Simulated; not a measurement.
# What other settings do to the phonons of (AlAs)2(GaAs)2 [001] superlattice, started as zinc blende

Which inputs matter for the phonons of (AlAs)2(GaAs)2 [001] superlattice, started as zinc blende, and which break the run?

Method: DFT PBEsol, scalar-relativistic, plane waves, PAW.

The structure was built from a prototype and need not be the compound's stable phase.

## Step 1: The starting structure

Symmetry: P-4m2, No. 115, tetragonal system. The conventional cell has a = 4.009 Å, b = 4.009 Å, c = 11.326 Å, α = 90.00°, β = 90.00°, γ = 90.00°. Al has 4 As at 2.45 to 2.46 Å nearest. Nearest to As lie 4 Al at 2.46 Å. Nearest to As lie 2 Al at 2.45 Å and 2 Ga at 2.45 Å. Nearest to As lie 4 Ga at 2.45 Å. Nearest to Ga lie 4 As at 2.45 Å. Farther neighbours are not listed.

## Step 2: Modes at Γ

The cell comes from relaxations at this level that are not shown. The zone centre is the only wavevector solved here; it holds the modes that light can see, as far as symmetry allows. The response to a homogeneous field gives the Born charges and the dielectric tensor, and its change with displacement the Raman tensors.

File input.yaml:

```yaml
crystal:
  lattice:
    - [2.834636461, 2.834636461, 0.0]
    - [-2.834636461, 2.834636461, 0.0]
    - [0.0, 0.0, 11.3262085505]
  atoms:
    - { symbol: Al, position: [0.0, 0.0, -0.000357357] }
    - { symbol: Al, position: [0.5, 0.5, 0.250357357] }
    - { symbol: As, position: [0.5, 0.0, 0.125] }
    - { symbol: As, position: [1.0, 0.5, 0.3753647145] }
    - { symbol: As, position: [0.5, 0.0, 0.625] }
    - { symbol: As, position: [1.0, 0.5, 0.8746352855] }
    - { symbol: Ga, position: [0.0, 0.0, 0.5004066267] }
    - { symbol: Ga, position: [0.5, 0.5, 0.7495933733] }
kpoints:
  mp_grid: { grid: [8, 8, 2] }
hamiltonian:
  xc: pbesol
scf:
  occupations: { method: fixed }
output:
  eigenvalues: true
phonons:
  method: dfpt
  dielectric: true
  rigid_motions: translations
  raman: true
```

The run is started by

```console
$ dft run input.yaml --threads 8 --pin off --max-ram 14336MiB --backend cpu --events-out ev --progress --plain --runs-dir out
```

Numbers of over 12 decimals in the logs are rounded to 6 here.

The program printed:

```text
Engine: dft, aarch64-unknown-linux-gnu
Pseudopotentials: kind: paw
Pseudopotential: Al, paw, valence charge 3, recommended cutoff 420 eV (normal), Al.paw
Pseudopotential: As, paw, valence charge 15, recommended cutoff 420 eV (normal), As.paw
Pseudopotential: Ga, paw, valence charge 13, recommended cutoff 420 eV (normal), Ga.paw
Functional definition: PBEsol
  exchange = pbesol_x
  correlation = pbesol_c
Crystal: 8 atoms, lattice volume = 182.016 Å³
Basis set: ecut = 420 eV, 3549 PW (Γ), exchange–correlation on 60×60×160 points (8 copies of the dense FFT grid, shifted against one another)
Bands: 56, of which v1, the nominal top of the filled ones, is band 46 counted from 1 (45 counted from 0)
Symmetry: 8 space group operations
k-points: 68 of 128 (irreducible under 1 space group operation, time reversal used)
Non-local potential: Al, projectors of the file, l = 0: 2, l = 1: 2, l = 2: 1
Non-local potential: As, projectors of the file, l = 0: 2, l = 1: 2, l = 2: 3, l = 3: 1
Non-local potential: Ga, projectors of the file, l = 0: 2, l = 1: 2, l = 2: 3, l = 3: 1
PAW form: soft (Blöchl's): semilocal exchange-correlation on the pseudo side does not see the compensation charge
PAW frozen core: Al, regenerated for the run's functional, and the local potential with it (the file was generated under x = pbe(κ = 0.804, μ = 0.219515), c = pbe(β = 0.066725))
PAW frozen core: As, regenerated for the run's functional, and the local potential with it (the file was generated under x = pbe(κ = 0.804, μ = 0.219515), c = pbe(β = 0.066725))
PAW frozen core: Ga, regenerated for the run's functional, and the local potential with it (the file was generated under x = pbe(κ = 0.804, μ = 0.219515), c = pbe(β = 0.066725))
PAW one-centre angular grid: Al, 110 points (default); XC on 64 Gauss nodes
PAW one-centre angular grid: As, 590 points (default); XC on 64 Gauss nodes
PAW one-centre angular grid: Ga, 590 points (default); XC on 64 Gauss nodes
Initial density: superposition of atomic densities (neutral atoms: chi_scale 0, normalization atom), corrected by the library's trained network
Initial wavefunctions: pseudopotential atomic-orbital guess
Functional: x = pbesol(κ = 0.804, μ = 0.123457), c = pbesol(β = 0.046)
SCF iter   1: F=—  HF=-27790.593693 eV  |F-HF|=—  |Δ(HF+E_count)|=         —  Δρ=2.99e-3  dr2=2.90e-2  ethr=1.77e-3  ⟨swp⟩=4.7  Hψ=12207  notcnv=0  defer=452
preconditioner: auto → Resta (q_TF=auto, 2.435 Å⁻¹)  ε∞=3.5  [insulator: Δε(μ)=1.055 eV  Ē_g=12.495 eV  n_scr=48 (ndim 8)  ℏωp=19.8 eV  f_vac=0.039  ε∞_Penn≈3.5]
SCF iter   2: F=—  HF=-27790.583452 eV  |F-HF|=—  |Δ(HF+E_count)|=   1.02e-2  Δρ=1.63e-3  dr2=7.81e-3  ethr=3.15e-5  ⟨swp⟩=3.0  Hψ=7610  notcnv=0  defer=544
SCF iter   3: F=—  HF=-27790.582470 eV  |F-HF|=—  |Δ(HF+E_count)|=   9.82e-4  Δρ=5.40e-4  dr2=1.03e-3  ethr=8.49e-6  ⟨swp⟩=2.9  Hψ=5361  notcnv=0  defer=544
SCF iter   4: F=—  HF=-27790.582500 eV  |F-HF|=—  |Δ(HF+E_count)|=   2.94e-5  Δρ=2.10e-4  dr2=1.35e-4  ethr=1.12e-6  ⟨swp⟩=2.0  Hψ=5419  notcnv=0  defer=544
SCF iter   5: F=—  HF=-27790.582495 eV  |F-HF|=—  |Δ(HF+E_count)|=   4.81e-6  Δρ=1.16e-4  dr2=1.98e-5  ethr=1.47e-7  ⟨swp⟩=2.0  Hψ=5282  notcnv=0  defer=325
SCF iter   6: F=—  HF=-27790.582515 eV  |F-HF|=—  |Δ(HF+E_count)|=   2.04e-5  Δρ=2.36e-5  dr2=9.34e-7  ethr=2.15e-8  ⟨swp⟩=2.0  Hψ=5283  notcnv=0  defer=295
SCF iter   7: F=—  HF=-27790.582516 eV  |F-HF|=—  |Δ(HF+E_count)|=   5.09e-7  Δρ=6.04e-6  dr2=9.22e-8  ethr=1.02e-9  ⟨swp⟩=2.0  Hψ=6186  notcnv=0  defer=293
SCF iter   8: F=—  HF=-27790.582516 eV  |F-HF|=—  |Δ(HF+E_count)|=   4.37e-8  Δρ=1.99e-6  dr2=7.17e-9  ethr=1.00e-10  ⟨swp⟩=2.0  Hψ=6643  notcnv=0  defer=293
SCF iter   9: F=—  HF=-27790.582516 eV  |F-HF|=—  |Δ(HF+E_count)|=   1.04e-8  Δρ=7.33e-7  dr2=6.66e-10  ethr=7.79e-12  ⟨swp⟩=2.0  Hψ=6643  notcnv=0  defer=293
SCF iter  10: F=—  HF=-27790.582516 eV  |F-HF|=—  |Δ(HF+E_count)|=  4.58e-10  Δρ=1.81e-7  dr2=1.36e-10  ethr=1.00e-12  ⟨swp⟩=13.1  Hψ=24061  notcnv=0
SCF iter  11: F=-27790.582516 eV  HF=-27790.582516 eV  |F-HF|=1.82e-11  |Δ(HF+E_count)|=  2.18e-11  Δρ=7.60e-8  dr2=1.49e-11  ethr=1.00e-12  ⟨swp⟩=5.1  Hψ=16600  notcnv=0
SCF 1 converged in 11 iterations: F = -27790.582516 eV  dr2 = 1.49e-11
  greatest PAW one-centre occupation: 0.999 electrons in one spin orbital (limit 2), on the As atom at site 4 (counted from 0), in its partial waves of l = 2
DFPT response loops at Γ: preconditioner auto → Resta (q_TF=auto, 2.435 Å⁻¹)  ε∞=7.5 (no band partly filled); β = 1.00, the filter's whole step (`scf.mixing.beta` (0.50) is not read by the response loops at its default; to damp them type it under 1.00, their step now; it binds the ground state too); Broyden in place of MSR1
── the response to a field inside a basis, on 14×14×6 k-points: an SCF that follows is theirs, and a resumed run solves both again ──
Bands: 47, of which v1, the nominal top of the filled ones, is band 46 counted from 1 (45 counted from 0)
k-points: 84
Initial density: handed on by an earlier stage of this run
Initial wavefunctions: pseudopotential atomic-orbital guess (no wavefunctions were taken with the density)
Eigensolver: Dense (84 Hₖ)
SCF iter   1: F=—  HF=-27790.287425 eV  |F-HF|=—  |Δ(HF+E_count)|=         —  Δρ=4.56e-4  dr2=2.23e-4  ethr=1.00e-1
preconditioner: auto → Resta (q_TF=auto, 2.435 Å⁻¹)  ε∞=4.4  [insulator: Δε(μ)=1.116 eV  Ē_g=10.776 eV  n_scr=48 (ndim 8)  ℏωp=19.8 eV  f_vac=0.026  ε∞_Penn≈4.4]
SCF iter   2: F=—  HF=-27790.287444 eV  |F-HF|=—  |Δ(HF+E_count)|=   1.88e-5  Δρ=2.47e-4  dr2=6.96e-5  ethr=2.42e-7
SCF iter   3: F=—  HF=-27790.287475 eV  |F-HF|=—  |Δ(HF+E_count)|=   3.17e-5  Δρ=9.84e-5  dr2=1.30e-5  ethr=7.56e-8
SCF iter   4: F=—  HF=-27790.287478 eV  |F-HF|=—  |Δ(HF+E_count)|=   2.42e-6  Δρ=2.22e-5  dr2=1.11e-6  ethr=1.41e-8
SCF iter   5: F=—  HF=-27790.287479 eV  |F-HF|=—  |Δ(HF+E_count)|=   7.01e-7  Δρ=7.98e-6  dr2=1.89e-7  ethr=1.21e-9
SCF iter   6: F=—  HF=-27790.287479 eV  |F-HF|=—  |Δ(HF+E_count)|=   8.81e-8  Δρ=2.39e-6  dr2=1.58e-8  ethr=2.05e-10
SCF iter   7: F=—  HF=-27790.287479 eV  |F-HF|=—  |Δ(HF+E_count)|=   6.79e-9  Δρ=7.27e-7  dr2=1.43e-9  ethr=1.72e-11
SCF iter   8: F=-27790.287479 eV  HF=-27790.287479 eV  |F-HF|=5.82e-11  |Δ(HF+E_count)|=  5.09e-11  Δρ=1.58e-7  dr2=9.36e-11  ethr=1.56e-12
SCF 1 converged in 8 iterations: F = -27790.287479 eV  dr2 = 9.36e-11
  greatest PAW one-centre occupation: 0.999 electrons in one spin orbital (limit 2), on the As atom at site 5 (counted from 0), in its partial waves of l = 2
DFPT response loops at Γ: preconditioner auto → Resta (q_TF=auto, 2.435 Å⁻¹)  ε∞=7.3 (no band partly filled); β = 1.00, the filter's whole step (`scf.mixing.beta` (0.50) is not read by the response loops at its default; to damp them type it under 1.00, their step now; it binds the ground state too); Broyden in place of MSR1
DFPT response loops at Γ: mixed as the last ones told, above
WARN: field response: ε∞ stands inside a basis, on 14×14×6 points; the force constants stand on the 8×8×2 k-mesh, whose period is 7.85 times the interband length at k = (0.0000, 0.0000, 0.0000), direct gap 1.068 eV, under 14: take them and everything formed from them as unconverged, and compare with a denser kpoints.mp_grid
SCF converged after 11 iterations
Free energy (F): -27790.582516 eV
Harris-Foulkes:  -27790.582516 eV  (|F-HF|=1.82e-11)
Internal energy: -27790.582516 eV  (E = F + TS)
E sigma→0 (E₀):  -27790.582516 eV
Fermi energy:    7.101172 eV
--- Per-component energies (eV) ---
  E_band       = -1188.339440
  E_kinetic    = 691.703991
  E_local      = -13460.384182  (includes V_loc(G=0)·N_el)
  E_nonlocal   = -1799.626408
  E_hartree    = 6889.790949
  E_xc         = -530.194396
  E_vxc        = -491.208937  (∫ρ·V_xc dr)
  E_paw        = -11982.278043  (= ΣΔE_a)
  E_vpaw       = 91.594320  (= ΣTr[D̂ρ^β])
  E_aug_tail   = -0.000255  (compensation charges beyond the density's cutoff)
  E_ewald      = -7605.224121
  E_core_change = 5.629948  (= ΣΔE_core)
  E_smearing   = -0.000000  (= −TS)
  E_closure    = -0.000000  (closes the sum)
  Σ components = -27790.582516   (vs F -27790.582516, Δ=0.00e0)
--- Band table (eV; the first three rows and the last of 68) ---
  k-point 0: bands = [... 42 lower, 5.5842, 7.0911, 7.1012, 7.1012, 8.1687, 8.4380, 8.9095, 9.3904, ... 6 higher]
  k-point 1: bands = [... 42 lower, 6.3937, 6.3937, 6.6404, 6.6404, 8.4915, 8.8089, 9.3185, 9.3768, ... 6 higher]
  k-point 2: bands = [... 42 lower, 5.6521, 5.9255, 6.7499, 7.0541, 8.7148, 9.0585, 9.5897, 9.8528, ... 6 higher]
  k-point 67: bands = [... 42 lower, 4.2557, 4.2910, 4.3145, 4.3373, 9.2585, 9.4877, 9.5817, 9.8120, ... 6 higher]
--- Phonons (Γ-DFPT): 10 representative perturbations + reference, on 68 of 128 k-points (Σ response iterations 36) ---
  k mesh reduced under 1 symmetry operation, with k and −k counted as one. Each operation leaves every solved perturbation unchanged. A smaller set is not considered because the run solves the response to a homogeneous field
  ASR residual: 4.283e-5 → 0.000e0 eV/Å²; symmetrization residual: 2.203e-5 eV/Å²
  ASR residual per site (eV/Å²): 2.77e-5 2.77e-5 3.20e-5 2.75e-5 1.00e-5 2.75e-5 4.28e-5 4.28e-5
  Γ frequencies (cm⁻¹): 0.00 0.00 0.00 69.33 69.33 73.10 73.10 85.48 85.48 135.17 137.50 212.66 244.80 244.80 252.65 253.63 253.63 266.51 332.19 332.19 348.81 348.81 368.73 383.69
  ε∞ (high-frequency dielectric tensor):
       11.456644     0.000000     0.000000
        0.000000    11.456644     0.000000
        0.000000     0.000000    11.332284
  ε⁰ (static dielectric tensor: ions relaxed, cell fixed):
       13.471045     0.000000    -0.000000
        0.000000    13.471045     0.000000
       -0.000000     0.000000    13.355284
  ε⁰ − ε∞ (ionic part):
        2.014401     0.000000    -0.000000
        0.000000     2.014401     0.000000
       -0.000000     0.000000     2.023000
  softest optical mode at Γ: 69.33 cm⁻¹; the repairs (sum rule, projections) moved no ω² at Γ by more than (2.37 cm⁻¹)²
  Born effective charges Z* (e; rows j = field, columns β = displacement):
    site 0:
         2.06347   -0.05414   -0.00000
        -0.05414    2.06347   -0.00000
         0.00000   -0.00000    2.29391
    site 1:
         2.06347    0.05414    0.00000
         0.05414    2.06347   -0.00000
         0.00000   -0.00000    2.29391
    site 2:
        -2.21253    0.00000   -0.00000
         0.00000   -2.21253    0.00000
        -0.00000    0.00000   -2.43327
    site 3:
        -2.12472   -0.02012    0.00000
        -0.02012   -2.12472    0.00000
        -0.00000    0.00000   -2.16237
    site 4:
        -2.02620   -0.00000    0.00000
        -0.00000   -2.02620    0.00000
         0.00000    0.00000   -1.80857
    site 5:
        -2.12472    0.02012   -0.00000
         0.02012   -2.12472    0.00000
         0.00000    0.00000   -2.16237
    site 6:
         2.18061    0.04871    0.00000
         0.04871    2.18061   -0.00000
        -0.00000   -0.00000    1.98939
    site 7:
         2.18061   -0.04871   -0.00000
        -0.04871    2.18061   -0.00000
        -0.00000   -0.00000    1.98939
  Z* charge neutrality: 4.432e-2 e pre-enforcement
  solved inside a basis spanned on kpoints, on 14×14×6 k-points transformed towards the longest dipole: ε∞ is read to err by 8.2e-2, Z* by 3.3e-2 e (field_mesh: kpoints solves on kpoints); Z* is corrected for what the basis lacks
  Raman tensors (in the event stream and the table raman_tensors.tsv): an entry may err by 2.2e0 Å², one of the second-order susceptibility by 1.4e1 pm/V (basis, points and sum rule); their sum over the sites missed zero by 1.209e-3 Å² ahead of its enforcement
  optical modes at Γ without the LO–TO term, one row a degenerate level:
      ω (cm⁻¹)  modes    IR ((D/Å)²/amu)  static Raman (Å⁴/amu)  depolarisation
         69.33      2             0.0164                12.7032           0.750
         73.10      2             0.0630                 1.4186           0.750
         85.48      2             0.0068                 4.8991           0.750
        135.17      1             0.0000                54.1414           0.005
        137.50      1             0.1152                 1.4228           0.750
        212.66      1             0.0054                 1.8479           0.750
        244.80      2             1.3166               264.3892           0.750
        252.65      1             0.0000                21.4187           0.054
        253.63      2             7.2994               561.9209           0.750
        266.51      1             5.9299               625.8735           0.750
        332.19      2             1.1615               226.5273           0.750
        348.81      2            22.1106              1038.5582           0.750
        368.73      1            11.2774               234.2836           0.750
        383.69      1             0.0000                 7.0771           0.749
  optical modes at Γ + LO–TO along q̂ = [1.0000, 0.0000, 0.0000]:
      ω (cm⁻¹)  modes    IR ((D/Å)²/amu)  static Raman (Å⁴/amu)  depolarisation
         69.33      1             0.0082                 6.3516           0.750
         69.38      1             0.0053                 7.4087           0.750
         73.10      1             0.0315                 0.7093           0.750
         73.29      1             0.0232                 0.1630           0.750
         85.48      1             0.0034                 2.4495           0.750
         85.50      1             0.0025                 2.8546           0.750
        135.17      1             0.0000                54.1414           0.005
        137.50      1             0.1152                 1.4228           0.750
        212.66      1             0.0054                 1.8479           0.750
        244.80      1             0.6583               132.1946           0.750
        245.45      1             0.1429                85.3722           0.750
        252.65      1             0.0000                21.4187           0.054
        253.63      1             3.6497               280.9605           0.750
        260.03      1             2.7115               498.7798           0.750
        266.51      1             5.9299               625.8735           0.750
        332.19      1             0.5808               113.2636           0.750
        332.65      1             0.1531                94.4850           0.750
        348.81      1            11.0553               519.2791           0.750
        366.15      1            12.9486              1621.4018           0.750
        368.73      1            11.2774               234.2836           0.750
        383.69      1             0.0000                 7.0771           0.749
  optical modes at Γ + LO–TO along q̂ = [0.0000, 1.0000, 0.0000]:
      ω (cm⁻¹)  modes    IR ((D/Å)²/amu)  static Raman (Å⁴/amu)  depolarisation
         69.33      1             0.0082                 6.3516           0.750
         69.38      1             0.0053                 7.4087           0.750
         73.10      1             0.0315                 0.7093           0.750
         73.29      1             0.0232                 0.1630           0.750
         85.48      1             0.0034                 2.4495           0.750
         85.50      1             0.0025                 2.8546           0.750
        135.17      1             0.0000                54.1414           0.005
        137.50      1             0.1152                 1.4228           0.750
        212.66      1             0.0054                 1.8479           0.750
        244.80      1             0.6583               132.1946           0.750
        245.45      1             0.1429                85.3722           0.750
        252.65      1             0.0000                21.4187           0.054
        253.63      1             3.6497               280.9605           0.750
        260.03      1             2.7115               498.7798           0.750
        266.51      1             5.9299               625.8735           0.750
        332.19      1             0.5808               113.2636           0.750
        332.65      1             0.1531                94.4850           0.750
        348.81      1            11.0553               519.2791           0.750
        366.15      1            12.9486              1621.4018           0.750
        368.73      1            11.2774               234.2836           0.750
        383.69      1             0.0000                 7.0771           0.749
  optical modes at Γ + LO–TO along q̂ = [0.0000, 0.0000, 1.0000]:
      ω (cm⁻¹)  modes    IR ((D/Å)²/amu)  static Raman (Å⁴/amu)  depolarisation
         69.33      2             0.0164                12.7032           0.750
         73.10      2             0.0630                 1.4186           0.750
         85.48      2             0.0068                 4.8991           0.750
        135.17      1             0.0000                54.1414           0.005
        137.85      1             0.0776                 3.4363           0.750
        212.67      1             0.0029                 1.7006           0.750
        244.80      2             1.3166               264.3892           0.750
        252.65      1             0.0000                21.4187           0.054
        253.63      2             7.2994               561.9209           0.750
        275.99      1             4.1097               975.0064           0.750
        332.19      2             1.1615               226.5273           0.750
        348.81      2            22.1106              1038.5582           0.750
        383.69      1             0.0000                 7.0771           0.749
        385.54      1            13.1377              1073.9210           0.750
```

The job ended after 18 min (8 threads of Arm Neoverse V2, shared host; peak memory 4.3 GiB).

Numbers from this step:

- gap on the k-mesh: 1.068 eV
- volume per atom: 22.75 Å³
- sum-rule residual before enforcement: 4.28e-5 eV/Å²
- miss of the charge sum rule: 0.04432 e
- estimated error of the dielectric tensor: 0.08201
- estimated error of the Born charges: 0.03296 e
- point group: -42m
- highest optical mode at the zone centre (no LO-TO term): 383.7 cm⁻¹
- lowest optical zone-centre mode: 69.33 cm⁻¹
- mean high-frequency dielectric constant: 11.42
- largest Born charge (third of the trace): -2.286 e
- mean static dielectric constant: 13.43
- top of the zone-centre spectrum with the field: 385.5 cm⁻¹

(Continued in part 2 of 2.)

[Logs are printed without paths, hosts, clocks, repeated set-up lines and the standing remarks that a program may print on its own settings, such as how far it seeks lower states.]

[Hosts, paths, dates, database ids (printed as entryN), source tags and the programs' standing remarks are cut or masked in the printed files.]
